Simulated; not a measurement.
# Transmission past a defect: (2,2) C nanotube, B in place of one C

What does the defect do to the conductance?

Program: an electronic-structure code. Level of theory: DFT PBE, plane waves, PAW; relaxation of a wire's period, in the first sound run; inputs show where later runs differ. Results are calculated unless marked as measured.

**1. The structure**

The cell holds 8 atoms: 8 C. Its edges and angles: a = 9.512 Å, b = 9.512 Å, c = 2.460 Å, α = 90.0°, β = 90.0°, γ = 90.0°. Vacuum lies along a and b. The structure's axis is c.

**2. Relaxation of atoms and period**

Band widths follow the bond lengths, so the wire is relaxed first. The atoms and the third cell vector are free; the box across stays fixed as vacuum. A Fermi-Dirac smearing is set since the result may be a metal. The pressure printed is a third of the stress's trace over the whole box, vacuum included; only the stress along the axis is relaxed.

File input.yaml:

```yaml
crystal:
  lattice:
    - [9.512, 0.0, 0.0]
    - [0.0, 9.512, 0.0]
    - [0.0, 0.0, 2.4595121467]
  atoms:
    - { symbol: C, position: [0.571278403, 0.623457807, 0.0] }
    - { symbol: C, position: [0.642556795, 0.500000012, 0.0] }
    - { symbol: C, position: [0.376542217, 0.571278403, 0.5] }
    - { symbol: C, position: [0.500000012, 0.642556795, 0.5] }
    - { symbol: C, position: [0.500000012, 0.35744323, 0.5] }
    - { symbol: C, position: [0.623457807, 0.428721621, 0.5] }
    - { symbol: C, position: [0.35744323, 0.500000012, 0.0] }
    - { symbol: C, position: [0.428721621, 0.376542217, 0.0] }
kpoints:
  mp_grid: { grid: [1, 1, 33] }
scf:
  occupations: { method: fermi_dirac, width: 0.05 }
hamiltonian:
  xc: pbe
relax:
  cell: { fix: [a, b, alpha, beta, gamma] }
  max_steps: 60
```

Command:

```
$ dft run input.yaml --threads 8 --pin off --max-ram 16384MiB --backend cpu --events-out ev --progress --plain --runs-dir out
```

Numbers of over 12 decimals in the logs are rounded to 6 here.

The program printed:

```text
Engine: dft, aarch64-unknown-linux-gnu
Pseudopotentials: kind: paw
Pseudopotential: C, paw, valence charge 4, recommended cutoff 420 eV (normal), C.paw
Functional definition: PBE
  parameter kappa = 0.804
  parameter beta = 0.066725
  exchange = pbe_x(kappa = kappa, mu = beta*pi^2/3)
  correlation = pbe_c(beta = beta)
Crystal: 8 atoms, lattice volume = 222.532 Å³
Basis set: ecut = 420 eV, 4313 PW (Γ), exchange–correlation on 128×128×36 points (8 copies of the dense FFT grid, shifted against one another)
Bands: 24, of which v1, the nominal top of the filled ones, is band 16 counted from 1 (15 counted from 0)
Symmetry: 8 space group operations
Space group: P42/m (ITA 84), of the structure as read, at distance tolerance 6.1e-5 Å
k-points: 17 of 33
Non-local potential: C, projectors of the file, l = 0: 2, l = 1: 2, l = 2: 1
PAW form: soft (Blöchl's): semilocal exchange-correlation on the pseudo side does not see the compensation charge
PAW one-centre angular grid: C, 110 points (default); XC on 64 Gauss nodes
Initial density: superposition of atomic densities (neutral atoms: chi_scale 0, normalization atom), corrected by the library's trained network
Initial wavefunctions: pseudopotential atomic-orbital guess
Functional: x = pbe(κ = 0.804, μ = 0.219515), c = pbe(β = 0.066725)
SCF iter   1: F=—  HF=-1997.910842 eV  |F-HF|=—  |Δ(HF+E_count)|=         —  Δρ=7.48e-3  dr2=6.67e-2  ethr=1.77e-3  ⟨swp⟩=8.4  Hψ=2596  notcnv=0  defer=2
preconditioner: auto → LDOS  [metal: Δε(μ)=0.048 eV  Ē_g=13.894 eV  σ=0.050 eV  W_gap=0.23  n_scr=24 (ndim 8)  ℏωp=14.1 eV  f_vac=0.648  D(μ)=4.13/eV (n_scr^D=20)  β→1.0]
SCF iter   2: F=—  HF=-1997.931699 eV  |F-HF|=—  |Δ(HF+E_count)|=   2.09e-2  Δρ=1.84e-3  dr2=6.65e-3  ethr=2.08e-4  ⟨swp⟩=3.9  Hψ=984  notcnv=0  defer=43
SCF iter   3: F=—  HF=-1997.931914 eV  |F-HF|=—  |Δ(HF+E_count)|=   2.15e-4  Δρ=9.83e-4  dr2=4.31e-3  ethr=2.08e-5  ⟨swp⟩=2.3  Hψ=732  notcnv=0  defer=43
SCF iter   4: F=—  HF=-1997.931033 eV  |F-HF|=—  |Δ(HF+E_count)|=   8.82e-4  Δρ=3.49e-4  dr2=3.02e-4  ethr=1.35e-5  ⟨swp⟩=2.2  Hψ=597  notcnv=0  defer=43
SCF iter   5: F=—  HF=-1997.931029 eV  |F-HF|=—  |Δ(HF+E_count)|=   3.81e-6  Δρ=1.18e-4  dr2=5.83e-5  ethr=9.45e-7  ⟨swp⟩=2.5  Hψ=656  notcnv=0  defer=43
SCF iter   6: F=—  HF=-1997.931209 eV  |F-HF|=—  |Δ(HF+E_count)|=   1.80e-4  Δρ=2.31e-5  dr2=2.00e-6  ethr=1.82e-7  ⟨swp⟩=2.4  Hψ=643  notcnv=0  defer=43
SCF iter   7: F=-1997.931209 eV  HF=-1997.931209 eV  |F-HF|=3.83e-8  |Δ(HF+E_count)|=   1.43e-7  Δρ=3.45e-6  dr2=4.25e-8  ethr=3.13e-10  ⟨swp⟩=4.1  Hψ=1906  notcnv=0
SCF 1 converged in 7 iterations: F = -1997.931209 eV  dr2 = 4.25e-8
  greatest PAW one-centre occupation: 0.686 electrons in one spin orbital (limit 2), on the C atom at site 6 (counted from 0), in its partial waves of l = 0
relax step   1: F+E_penalty+E_count = -1997.93120887 eV  Δ(F+E_penalty+E_count) = +0.000e0 eV  max|allowed force component| = 2.184e0 eV/Å  Δτ_max = 0.0000 Å  P = +11.259 GPa  Ω = 222.532 Å³  fix = [a, b, alpha, beta, gamma]  reactions: a +8.410, b +8.410 GPa  (7 SCF iters, dr2 threshold 1.00e-7 eV, accepted)
Crystal: 8 atoms, lattice volume = 228.277 Å³
Basis set: ecut = 420 eV, 4441 PW (Γ), exchange–correlation on 128×128×36 points (8 copies of the dense FFT grid, shifted against one another)
Initial density: handed on by an earlier stage of this run
Initial wavefunctions: those handed on with the density
iter 1 solved again at ethr=1.44e-3 eV; its pass at ethr=3.10e-3 eV (dr2=4.61e-1 eV) is discarded
SCF iter   1: F=—  HF=-1998.874473 eV  |F-HF|=—  |Δ(HF+E_count)|=         —  Δρ=1.24e-2  dr2=4.40e-1  ethr=1.44e-3  ⟨swp⟩=1.2  Hψ=2217  notcnv=0
preconditioner: auto → LDOS  [metal: Δε(μ)=0.015 eV  Ē_g=13.067 eV  σ=0.050 eV  W_gap=0.07  n_scr=24 (ndim 8)  ℏωp=13.9 eV  f_vac=0.646  D(μ)=3.65/eV (n_scr^D=20)  β→1.0]
SCF iter   2: F=—  HF=-1998.802491 eV  |F-HF|=—  |Δ(HF+E_count)|=   7.20e-2  Δρ=8.65e-3  dr2=1.99e-1  ethr=1.38e-3  ⟨swp⟩=2.9  Hψ=801  notcnv=0
SCF iter   3: F=—  HF=-1998.761349 eV  |F-HF|=—  |Δ(HF+E_count)|=   4.11e-2  Δρ=1.80e-3  dr2=1.38e-2  ethr=6.22e-4  ⟨swp⟩=2.5  Hψ=791  notcnv=0  defer=24
SCF iter   4: F=—  HF=-1998.759849 eV  |F-HF|=—  |Δ(HF+E_count)|=   1.50e-3  Δρ=4.96e-4  dr2=1.28e-3  ethr=4.31e-5  ⟨swp⟩=2.1  Hψ=704  notcnv=0  defer=24
SCF iter   5: F=—  HF=-1998.759589 eV  |F-HF|=—  |Δ(HF+E_count)|=   2.60e-4  Δρ=1.01e-4  dr2=4.99e-5  ethr=4.00e-6  ⟨swp⟩=2.2  Hψ=741  notcnv=0  defer=24
SCF iter   6: F=—  HF=-1998.759751 eV  |F-HF|=—  |Δ(HF+E_count)|=   1.62e-4  Δρ=2.24e-5  dr2=1.73e-6  ethr=1.56e-7  ⟨swp⟩=2.2  Hψ=663  notcnv=0  defer=24
SCF iter   7: F=-1998.759752 eV  HF=-1998.759751 eV  |F-HF|=1.27e-7  |Δ(HF+E_count)|=   5.44e-7  Δρ=4.95e-6  dr2=2.55e-8  ethr=2.50e-9  ⟨swp⟩=5.0  Hψ=1521  notcnv=0
SCF 2 converged in 7 iterations: F = -1998.759752 eV  dr2 = 2.55e-8
  greatest PAW one-centre occupation: 0.670 electrons in one spin orbital (limit 2), on the C atom at site 7 (counted from 0), in its partial waves of l = 0
relax step   2: F+E_penalty+E_count = -1998.75975160 eV  Δ(F+E_penalty+E_count) = -8.285e-1 eV  max|allowed force component| = 8.440e-1 eV/Å  Δτ_max = 0.0356 Å  P = +4.146 GPa  Ω = 228.277 Å³  energy of the carried Pulay correction = -5.774e-3 eV  fix = [a, b, alpha, beta, gamma]  reactions: a +2.988, b +2.988 GPa  (7 SCF iters, dr2 threshold 8.00e-7 eV, accepted)
Crystal: 8 atoms, lattice volume = 231.638 Å³
Basis set: ecut = 420 eV, 4537 PW (Γ), exchange–correlation on 128×128×36 points (8 copies of the dense FFT grid, shifted against one another)
iter 1 solved again at ethr=3.68e-4 eV; its pass at ethr=3.10e-3 eV (dr2=1.18e-1 eV) is discarded
SCF iter   1: F=—  HF=-1998.949223 eV  |F-HF|=—  |Δ(HF+E_count)|=         —  Δρ=6.41e-3  dr2=1.14e-1  ethr=3.68e-4  ⟨swp⟩=1.8  Hψ=2060  notcnv=0
preconditioner: auto → LDOS  [metal: Δε(μ)=0.026 eV  Ē_g=12.954 eV  σ=0.050 eV  W_gap=0.13  n_scr=24 (ndim 8)  ℏωp=13.8 eV  f_vac=0.642  D(μ)=4.26/eV (n_scr^D=20)  β→1.0]
SCF iter   2: F=—  HF=-1998.931477 eV  |F-HF|=—  |Δ(HF+E_count)|=   1.77e-2  Δρ=4.67e-3  dr2=5.98e-2  ethr=3.55e-4  ⟨swp⟩=3.2  Hψ=839  notcnv=0
SCF iter   3: F=—  HF=-1998.919716 eV  |F-HF|=—  |Δ(HF+E_count)|=   1.18e-2  Δρ=9.62e-4  dr2=3.87e-3  ethr=1.87e-4  ⟨swp⟩=2.3  Hψ=740  notcnv=0
SCF iter   4: F=—  HF=-1998.919309 eV  |F-HF|=—  |Δ(HF+E_count)|=   4.06e-4  Δρ=2.79e-4  dr2=3.76e-4  ethr=1.21e-5  ⟨swp⟩=2.1  Hψ=759  notcnv=0
SCF iter   5: F=—  HF=-1998.919458 eV  |F-HF|=—  |Δ(HF+E_count)|=   1.49e-4  Δρ=5.97e-5  dr2=2.05e-5  ethr=1.18e-6  ⟨swp⟩=2.2  Hψ=816  notcnv=0  defer=1
[...]
relax step  23: F+E_penalty+E_count = -1998.93606546 eV  Δ(F+E_penalty+E_count) = +1.419e-3 eV  max|allowed force component| = 9.900e-2 eV/Å  Δτ_max = 0.0924 Å  P = -0.453 GPa  Ω = 233.346 Å³  energy of the carried Pulay correction = -1.075e-2 eV  fix = [a, b, alpha, beta, gamma]  (8 SCF iters, dr2 threshold 1.28e-8 eV, rejected (line search))
relax step  24: F+E_penalty+E_count = -1998.93767019 eV  Δ(F+E_penalty+E_count) = -1.859e-4 eV  max|allowed force component| = 5.902e-3 eV/Å  Δτ_max = 0.0170 Å  P = -0.062 GPa  Ω = 233.362 Å³  energy of the carried Pulay correction = -1.076e-2 eV  fix = [a, b, alpha, beta, gamma]  reactions: a -0.082, b -0.082 GPa  (9 SCF iters, accepted)
relax step  25: F+E_penalty+E_count = -1998.93769513 eV  Δ(F+E_penalty+E_count) = -2.494e-5 eV  max|allowed force component| = 5.972e-2 eV/Å  Δτ_max = 0.0796 Å  P = -0.246 GPa  Ω = 233.315 Å³  energy of the carried Pulay correction = -1.072e-2 eV  fix = [a, b, alpha, beta, gamma]  (9 SCF iters, rejected (line search))
relax step  26: F+E_penalty+E_count = -1998.93797623 eV  Δ(F+E_penalty+E_count) = -3.060e-4 eV  max|allowed force component| = 4.632e-3 eV/Å  Δτ_max = 0.0309 Å  P = -0.046 GPa  Ω = 233.331 Å³  energy of the carried Pulay correction = -1.073e-2 eV  fix = [a, b, alpha, beta, gamma]  reactions: a -0.073, b -0.073 GPa  (9 SCF iters, accepted)
relax step  27: F+E_penalty+E_count = -1998.93807989 eV  Δ(F+E_penalty+E_count) = -1.037e-4 eV  max|allowed force component| = 3.278e-2 eV/Å  Δτ_max = 0.0489 Å  P = -0.163 GPa  Ω = 233.352 Å³  energy of the carried Pulay correction = -1.075e-2 eV  fix = [a, b, alpha, beta, gamma]  reactions: a -0.189, b -0.189 GPa  (9 SCF iters, accepted)
relax step  28: F+E_penalty+E_count = -1998.93834062 eV  Δ(F+E_penalty+E_count) = -2.607e-4 eV  max|allowed force component| = 8.778e-3 eV/Å  Δτ_max = 0.0030 Å  P = -0.031 GPa  Ω = 233.279 Å³  energy of the carried Pulay correction = -1.068e-2 eV  fix = [a, b, alpha, beta, gamma]  reactions: a -0.072, b -0.072 GPa  (6 SCF iters, dr2 threshold 6.72e-8 eV, accepted)
relax step  29: F+E_penalty+E_count = -1998.95589935 eV  Δ(F+E_penalty+E_count) = -1.756e-2 eV  max|allowed force component| = 3.770e-3 eV/Å  Δτ_max = 0.0000 Å  P = +0.088 GPa  Ω = 233.279 Å³  fix = [a, b, alpha, beta, gamma]  reactions: a +0.000, b +0.000 GPa  stress off target by 2.65e-1 GPa on what of the cell is left free  SCF on the basis re-selected at this cell (its energy is not comparable with the rows above)  (6 SCF iters)
relax step  30: F+E_penalty+E_count = -1998.95547651 eV  Δ(F+E_penalty+E_count) = +4.228e-4 eV  max|allowed force component| = 1.378e-2 eV/Å  Δτ_max = 0.0062 Å  P = -0.041 GPa  Ω = 233.856 Å³  energy of the carried Pulay correction = -6.434e-4 eV  fix = [a, b, alpha, beta, gamma]  reactions: a +0.010, b +0.010 GPa  (5 SCF iters, dr2 threshold 1.75e-7 eV, accepted)
relax step  31: F+E_penalty+E_count = -1998.95584745 eV  Δ(F+E_penalty+E_count) = -3.709e-4 eV  max|allowed force component| = 7.520e-4 eV/Å  Δτ_max = 0.0061 Å  P = -0.001 GPa  Ω = 233.651 Å³  energy of the carried Pulay correction = -4.137e-4 eV  fix = [a, b, alpha, beta, gamma]  reactions: a -0.001, b -0.001 GPa  (6 SCF iters, dr2 threshold 5.17e-8 eV, accepted)
iter 1 solved again at ethr=1.59e-7 eV; its pass at ethr=3.10e-3 eV (dr2=5.10e-5 eV) is discarded
SCF iter   1: F=—  HF=-1998.956053 eV  |F-HF|=—  |Δ(HF+E_count)|=         —  Δρ=6.30e-6  dr2=1.61e-8  ethr=1.59e-7  ⟨swp⟩=3.8  Hψ=3740  notcnv=0
eigensolver tolerance schedule: the retry pair's looser diagonalisation over-reported the residual by 3156.93 of it (diagonalisation noise at 0.19 of the residual, at the tolerance the schedule requests for it); recorded, not acted on — ethr = c·dr2/N_el stays at c = 1.0e-1
preconditioner: auto → LDOS  [metal: Δε(μ)=0.027 eV  Ē_g=13.027 eV  σ=0.050 eV  W_gap=0.13  n_scr=24 (ndim 8)  ℏωp=13.7 eV  f_vac=0.641  D(μ)=3.46/eV (n_scr^D=20)  β→1.0]
SCF iter   2: F=—  HF=-1998.956156 eV  |F-HF|=—  |Δ(HF+E_count)|=   1.03e-4  Δρ=9.77e-7  dr2=7.46e-10  ethr=5.04e-11  ⟨swp⟩=3.2  Hψ=972  notcnv=0
SCF iter   3: F=—  HF=-1998.956156 eV  |F-HF|=—  |Δ(HF+E_count)|=   2.51e-9  Δρ=2.21e-7  dr2=1.02e-10  ethr=1.00e-12  ⟨swp⟩=5.9  Hψ=1659  notcnv=0
SCF iter   4: F=-1998.956156 eV  HF=-1998.956156 eV  |F-HF|=1.23e-11  |Δ(HF+E_count)|=  5.64e-11  Δρ=8.98e-8  dr2=2.33e-11  ethr=1.00e-12  ⟨swp⟩=5.0  Hψ=1474  notcnv=0
SCF 32 converged in 4 iterations: F = -1998.956156 eV  dr2 = 2.33e-11
relax step  32: F+E_penalty+E_count = -1998.95615568 eV  Δ(F+E_penalty+E_count) = -3.082e-4 eV  max|allowed force component| = 6.513e-4 eV/Å  Δτ_max = 0.0000 Å  P = -0.001 GPa  Ω = 233.651 Å³  fix = [a, b, alpha, beta, gamma]  reactions: a -0.001, b -0.001 GPa  stress off target by 9.01e-5 GPa on what of the cell is left free  SCF on the basis re-selected at this cell (its energy is not comparable with the rows above)  (4 SCF iters)
basis re-selected at this cell: Δ(F+E_penalty+E_count) = -3.082e-4 eV, ΔP = +0.000 GPa vs the last step (what re-selecting the basis moved, of the pressure what is left beyond the Pulay correction that the steps carried, after the strain that the cell walked since its last selection, with what the two solves' SCF thresholds leave and, on support functions, any second-order correction that the steps lacked; it is no m [...]
SCF converged after 4 iterations
Free energy (F): -1998.956156 eV
Harris-Foulkes:  -1998.956156 eV  (|F-HF|=1.23e-11)
Internal energy: -1998.929495 eV  (E = F + TS)
E sigma→0 (E₀):  -1998.942825 eV
Entropy (-TS):   -0.026661 eV (-3.333 meV/atom)
Fermi energy:    -0.938245 eV
--- Per-component energies (eV) ---
  E_band       = -319.328167
  E_kinetic    = 720.558571
  E_local      = -6283.514409  (includes V_loc(G=0)·N_el)
  E_nonlocal   = 216.839896
  E_hartree    = 2775.207747
  E_xc         = -380.330362
  E_vxc        = -470.712134  (∫ρ·V_xc dr)
  E_paw        = -793.540849  (= ΣΔE_a)
  E_vpaw       = -52.915783  (= ΣTr[D̂ρ^β])
  E_aug_tail   = 0.000062  (compensation charges beyond the density's cutoff)
  E_ewald      = 1745.849850
  E_smearing   = -0.026661  (= −TS)
  E_closure    = 0.000000  (closes the sum)
  Σ components = -1998.956156   (vs F -1998.956156, Δ=0.00e0)
--- Forces (eV/Å), atoms counted from 1 ---
  atom   1  C      0.00008290    -0.00065133     0.00000000
  atom   2  C     -0.00030164    -0.00045893     0.00000000
  atom   3  C      0.00065133     0.00008290     0.00000000
  atom   4  C      0.00045893    -0.00030164     0.00000000
  atom   5  C     -0.00045893     0.00030164     0.00000000
  atom   6  C     -0.00065133    -0.00008290     0.00000000
  atom   7  C      0.00030164     0.00045893     0.00000000
  atom   8  C     -0.00008290     0.00065133     0.00000000
  max |Σ_I F_I| component: 6.78e-20 eV/Å
--- Stress (GPa, compression-positive) ---
       -0.001342      -0.000000       0.000000
        0.000000      -0.001342       0.000000
        0.000000       0.000000      -0.000090
  P = ⅓ Tr σ = -0.0009 GPa (-0.009 kbar)
--- Relaxed structure (30 steps of the walk, 26 accepted, 2 SCFs on fresh bases) ---
  F+E_penalty+E_count = -1998.95615568 eV   max|allowed force component| = 6.513e-4 eV/Å   (the final SCF, on the basis selected at the relaxed cell)
  cell:  # Å, volume = 233.6510 Å³
    - [9.512, 0, 0.0]
    - [0, 9.512, 0.0]
    - [0.0, 0.0, 2.582403]
  atoms:
    - { symbol: C, position: [0.620001, 0.586690, 0.0] }
    - { symbol: C, position: [0.636342, 0.442005, 0.0] }
    - { symbol: C, position: [0.413310, 0.620001, 0.5] }
    - { symbol: C, position: [0.557995, 0.636342, 0.5] }
    - { symbol: C, position: [0.442005, 0.363658, 0.5] }
    - { symbol: C, position: [0.586690, 0.379999, 0.5] }
    - { symbol: C, position: [0.363658, 0.557995, 0.0] }
    - { symbol: C, position: [0.379999, 0.413310, 0.0] }
```

Wall time 26 s (8 threads of Arm Neoverse V1, shared host); peak memory 0.66 GiB.

Relaxation path (22 of 32):

| step | energy less that of the first step (eV) | largest force component (eV/Å) | pressure (GPa) | volume (Å³) |
| --- | --- | --- | --- | --- |
| 1 | 0.0000 | 2.1842 | 11.26 | 222.53 |
| 2 | -0.8285 | 0.8440 | 4.15 | 228.28 |
| 4 | -0.9964 | 0.1179 | -0.14 | 232.73 |
| 5 | -0.9963 | 0.0970 | -0.10 | 234.06 |
| 7 | -0.9994 | 0.0229 | 0.01 | 233.32 |
| 8 | -1.0000 | 0.0106 | -0.03 | 233.34 |
| 10 | -1.0008 | 0.0350 | 0.09 | 233.18 |
| 11 | -1.0002 | 0.1173 | -0.47 | 233.32 |
| 13 | -1.0021 | 0.0408 | -0.18 | 233.45 |
| 14 | -1.0022 | 0.0794 | -0.32 | 233.44 |
| 16 | -1.0036 | 0.0049 | -0.03 | 233.36 |
| 17 | -1.0045 | 0.0461 | -0.18 | 233.32 |
| 19 | -1.0052 | 0.0388 | 0.02 | 233.40 |
| 20 | -1.0058 | 0.0540 | -0.24 | 233.34 |
| 22 | -1.0063 | 0.0143 | -0.07 | 233.36 |
| 23 | -1.0049 | 0.0990 | -0.45 | 233.35 |
| 25 | -1.0065 | 0.0597 | -0.25 | 233.32 |
| 26 | -1.0068 | 0.0046 | -0.05 | 233.33 |
| 28 | -1.0071 | 0.0088 | -0.03 | 233.28 |
| 29* | -1.0247 | 0.0038 | 0.09 | 233.28 |
| 31 | -1.0246 | 0.0008 | 0.00 | 233.65 |
| 32* | -1.0249 | 0.0007 | 0.00 | 233.65 |

Relaxation steps marked * repeat the geometry before them on a plane-wave basis chosen anew for their cell, so energy and pressure can jump there. Other such steps can lie between the rows shown. Relaxation steps 9, 11, 23, 25 were tried and not accepted.

Forces are held to the 8 operations that the run works with; a distortion that breaks them can't arise in this run.

| cell as run | before | after | change |
| --- | --- | --- | --- |
| c (Å) | 2.460 | 2.582 | +5.0 % |

The atoms that moved most (Å, along periodic axes as changes of fractional coordinates times the final cell, across vacuum about the mean position):

| atom | dx | dy | dz | length |
| --- | --- | --- | --- | --- |
| C3 | 0.350 | 0.463 | 0.000 | 0.581 |
| C1 | 0.463 | -0.350 | 0.000 | 0.581 |
| C8 | -0.463 | 0.350 | 0.000 | 0.581 |
| C6 | -0.350 | -0.463 | 0.000 | 0.581 |
| C4 | 0.552 | -0.059 | 0.000 | 0.555 |
| C7 | 0.059 | 0.552 | 0.000 | 0.555 |
| C2 | -0.059 | -0.552 | 0.000 | 0.555 |
| C5 | -0.552 | 0.059 | 0.000 | 0.555 |

Numbers from this step:

```yaml
energy_at_zero_smearing: -1998.9428 eV
cell_length_along_the_wire: 2.582 Å
```

The cell's length comes to 2.582 Å with spin left out.

(Part 1 of 5 ends here.)

[Logs are printed without paths, hosts, clocks, repeated set-up lines and the standing remarks that a program may print on its own settings, such as how far it seeks lower states.]

[Hosts, paths, dates, database ids (printed as entryN), source tags and the programs' standing remarks are cut or masked in the printed files.]
